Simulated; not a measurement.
# YSb (model cell, started as CsCl type): following an unstable mode, part 3 of 3

Which phase does YSb (model cell, started as CsCl type) fall into along its unstable mode, and how much energy does it gain?

DFT PBE, scalar-relativistic, plane waves, PAW.

So far. Step 5 (Energy along the mode, all amplitudes (two of the runs …): The lowest of the steps tried is at 0.22 Å, 9.09 meV/atom below the parent; the bottom of the well need not coincide with a step. Step 7 (The new phase in its own primitive cell): The forces vanish by symmetry and the pressure is 0.003 GPa, within the tolerances set. The cell now holds 29.75 Å³/atom. The relaxed cell has a = 4.438, c = 6.975 Å (conventional setting).

The structure was built from a prototype and need not be the compound's stable phase.

### Step 8. Modes of the new phase, k-mesh 12×12×6

A relaxed structure may still be a saddle point, so its zone-centre modes are computed. No field response is asked, since the mesh shows no gap.

input.yaml

```yaml
crystal:
  lattice:
    - [4.4384834144, 0.0, 0.0]
    - [-2.2192417072, 3.8438393911, 0.0]
    - [0.0, 0.0, 6.9747486304]
  atoms:
    - { symbol: "Y", position: [0.3333333333, 0.6666666667, 0.75] }
    - { symbol: "Y", position: [0.6666666667, 0.3333333333, 0.25] }
    - { symbol: Sb, position: [0.0, 0.0, 0.0] }
    - { symbol: Sb, position: [0.0, 0.0, 0.5] }
kpoints:
  mp_grid: { grid: [12, 12, 6] }
hamiltonian:
  xc: pbe
scf:
  occupations: { method: methfessel_paxton, width: 0.2 }
output:
  eigenvalues: true
phonons:
  method: dfpt
```

On the command line:

```console
$ dft run input.yaml --threads 4 --pin off --max-ram 7168MiB --backend cpu --events-out ev --progress --plain --runs-dir out
```

Numbers of over 12 decimals in the logs are rounded to 6 here.

Output:

```text
[...]
Crystal: 4 atoms, lattice volume = 118.995 Å³
Basis set: ecut = 420 eV, 2333 PW (Γ), exchange–correlation on 60×60×96 points (8 copies of the dense FFT grid, shifted against one another)
Bands: 32, of which v1, the nominal top of the filled ones, is band 26 counted from 1 (25 counted from 0)
Symmetry: 24 space group operations
k-points: 242 of 864 (irreducible under 2 space group operations, time reversal used)
[...]
SCF iter   1: F=—  HF=-20670.415137 eV  |F-HF|=—  |Δ(HF+E_count)|=         —  Δρ=2.31e-3  dr2=1.00e-2  ethr=1.77e-3  ⟨swp⟩=5.9  Hψ=32627  notcnv=0
[...]
SCF iter  10: F=-20670.414368 eV  HF=-20670.414368 eV  |F-HF|=3.64e-12  |Δ(HF+E_count)|=  1.82e-11  S|Δr|=    0.00e0  Δρ=5.27e-8  dr2=3.62e-12  ethr=1.00e-12  ⟨swp⟩=8.0  Hψ=37013  notcnv=0
SCF 1 converged in 10 iterations: F = -20670.414368 eV  dr2 = 3.62e-12
[...]
DFPT response loops at Γ: preconditioner auto → Kerker (q_TF=auto, 2.377 Å⁻¹) (partly filled bands, converged f_vac=0.000); β = 1.00, the filter's whole step (`scf.mixing.beta` (0.50) is not read by the response loops under this deck's `scf.mixing.preconditioner`; to damp them name `kerker` or `kerker_dos`, under which they read `scf.mixing.beta`, and type it under 1.00, their step now; both keys bind the ground state too); Broyden in place of MSR1
SCF converged after 10 iterations
[...]
Free energy (F): -20670.414368 eV
[...]
Internal energy: -20670.422452 eV  (E = F + TS)
E sigma→0 (E₀):  -20670.416389 eV
Entropy (-TS):   0.008084 eV (2.021 meV/atom)
Fermi energy:    10.582094 eV
[...]
--- Band table (eV; the first three rows and the last of 242) ---
  k-point 0: bands = [... 22 lower, 8.3448, 9.6651, 9.6651, 10.9739, 11.2451, 11.2451, 11.4549, 11.4549, ... 2 higher]
  k-point 1: bands = [... 22 lower, 8.3877, 9.4551, 9.4551, 10.4684, 11.5506, 11.5506, 11.5710, 11.5710, ... 2 higher]
  k-point 2: bands = [... 22 lower, 8.5211, 9.0813, 9.0813, 9.2248, 11.8934, 11.8934, 12.0236, 12.1279, ... 2 higher]
  k-point 241: bands = [... 22 lower, 8.0392, 8.0392, 8.3618, 8.3618, 11.3736, 11.3736, 12.9013, 12.9013, ... 2 higher]
--- Phonons (Γ-DFPT): 4 representative perturbations + reference, on 242 of 864 k-points (Σ response iterations 12) ---
  k mesh reduced under 2 symmetry operations, with k and −k counted as one. Each operation leaves every solved perturbation unchanged. A smaller set is not used because it would not reduce the number of displacements times k-points to solve
  ASR residual: 7.103e-5 → 0.000e0 eV/Å²; symmetrization residual: 5.352e-5 eV/Å²
  ASR residual per site (eV/Å²): 7.10e-5 7.10e-5 6.95e-5 6.95e-5
  Γ frequencies (cm⁻¹): 0.00 0.00 0.00 106.43 106.43 124.36 124.36 139.24 142.55 156.06 188.14 188.14
  non-analytic LO–TO correction: not included (Born effective charges unavailable; polar crystals: no LO–TO splitting at Γ)
```

Wall time 2.1 min (4 threads of Arm Neoverse V1, shared host); peak memory 3 GiB.

This step gave:

```yaml
sum_rule_residual_before_enforcement: 7.10e-5 eV/Å²
point_group: 6/mmm
highest_optical_mode_at_the_zone_centre_no_lo_to_term: 188.1 cm⁻¹
lowest_optical_zone_centre_mode: 106.4 cm⁻¹
```

Patterns of degenerate modes are one choice out of their space. The modes at Γ (shares of kinetic energy by element, %):

```tsv
mode	frequency (cm⁻¹)	symmetry	Y %	Sb %
1	0.0	acoustic	42	58
2	0.0	acoustic	42	58
3	0.0	acoustic	42	58
4	106.4	E2u	0	100
5	106.4	E2u	0	100
6	124.4	E2g	100	0
7	124.4	E2g	100	0
8	139.2	A2u	58	42
9	142.6	B2u	0	100
10	156.1	B1g	100	0
11	188.1	E1u	58	42
12	188.1	E1u	58	42
```

Displacements in mode 4 (106.4 cm⁻¹), the largest set to 1:
```
Y1   0.00  0.00  0.00
Y2   0.00  0.00  0.00
Sb3  1.00 -0.11  0.00
Sb4 -1.00  0.11  0.00
```

Displacements in mode 12 (188.1 cm⁻¹), the largest set to 1:
```
Y1   1.00  0.00  0.00
Y2   1.00  0.00  0.00
Sb3 -0.73  0.00  0.00
Sb4 -0.73  0.00  0.00
```

Before it was imposed, the acoustic sum rule was missed by 7.1e-5 eV/Å². Small misses are needed for a sound result but don't prove that mesh and cutoff are converged. The lowest optical mode is real, 106 cm⁻¹.

### Step 9. The phases reached

The phases reached along the modes that were followed are set side by side.

Energies are those of the first relaxation, on the mesh of the frozen mode; space group, volume and gap are those of the last relaxation. Phases, by row:

```tsv
mode frozen in	space group	energy from parent (meV/atom)	volume (Å³/atom)	gap on mesh (eV)	lowest zone-centre optical mode (cm⁻¹)	largest shift (Å)
parent	Pm-3m	0	27.48	0	–	–
q = (0, -0.5, -0.5), 80i cm⁻¹	P4/nmm	-45.52	27.44	0	35.4	0.295
q = (0, 0, -0.5), 73i cm⁻¹	P6_3/mmc	-193.9	29.75	0	106.4	1.281
q = (0, 0, -0.5), 73i cm⁻¹	Pmma	-36.11	27.39	0	34.2	0.306
q = (0, 0, -0.5), 73i cm⁻¹	P6_3/mmc	-193.9	29.75	0	106.4	1.282
```

### Step 10. Results

- unstable mode of the parent: q = (0, 0, -0.5), 73i cm⁻¹
- depth at the lowest point sampled: 9.09 meV/atom
- largest atomic shift at that point: 0.22 Å
- space group reached (within 0.01 Å): P6_3/mmc
- energy gained over the parent (first relaxation, on the mesh of the frozen mode): 194 meV/atom
- volume per atom, phase reached: 29.7 Å³
- lowest optical zone-centre mode, phase reached: 106 cm⁻¹
- highest optical mode at the zone centre (no LO-TO term), phase reached: 188 cm⁻¹

What this shows: Along this mode the structure falls into P6_3/mmc, 194 meV/atom below the parent. At the parent's cell the well is 9.087 meV/atom deep on the steps tried, with its lowest point at a shift of 0.22 Å. Relaxing atoms and cell changes the gain by +184.83 meV/atom against the lowest step (energies at zero smearing). Most of the total comes from this relaxation. The new phase has no imaginary mode at the zone centre of its cell; other wavevectors were not checked. Of the 4 patterns followed to their end from this parent, this one reaches the lowest energy. Each path keeps the symmetry of its pattern, so a lower phase may lie along a pattern not tried. With no gap, or one that is small against the smearing, the frequencies hang on the k mesh and the smearing, most of all near Kohn anomalies. A semilocal functional can close a gap that the real compound would have, so the metallic treatment may be an artefact of the level. Spin-orbit coupling is left out, which can matter for the heavy elements here. A phonon run warned that its eigensolver left some bands unconverged in a pass. The starting cell was built on a prototype and not taken from a measurement, so the phase need not exist.

[Logs are printed without paths, hosts, clocks, repeated set-up lines and the standing remarks that a program may print on its own settings, such as how far it seeks lower states.]

[Hosts, paths, dates, database ids (printed as entryN), source tags and the programs' standing remarks are cut or masked in the printed files.]
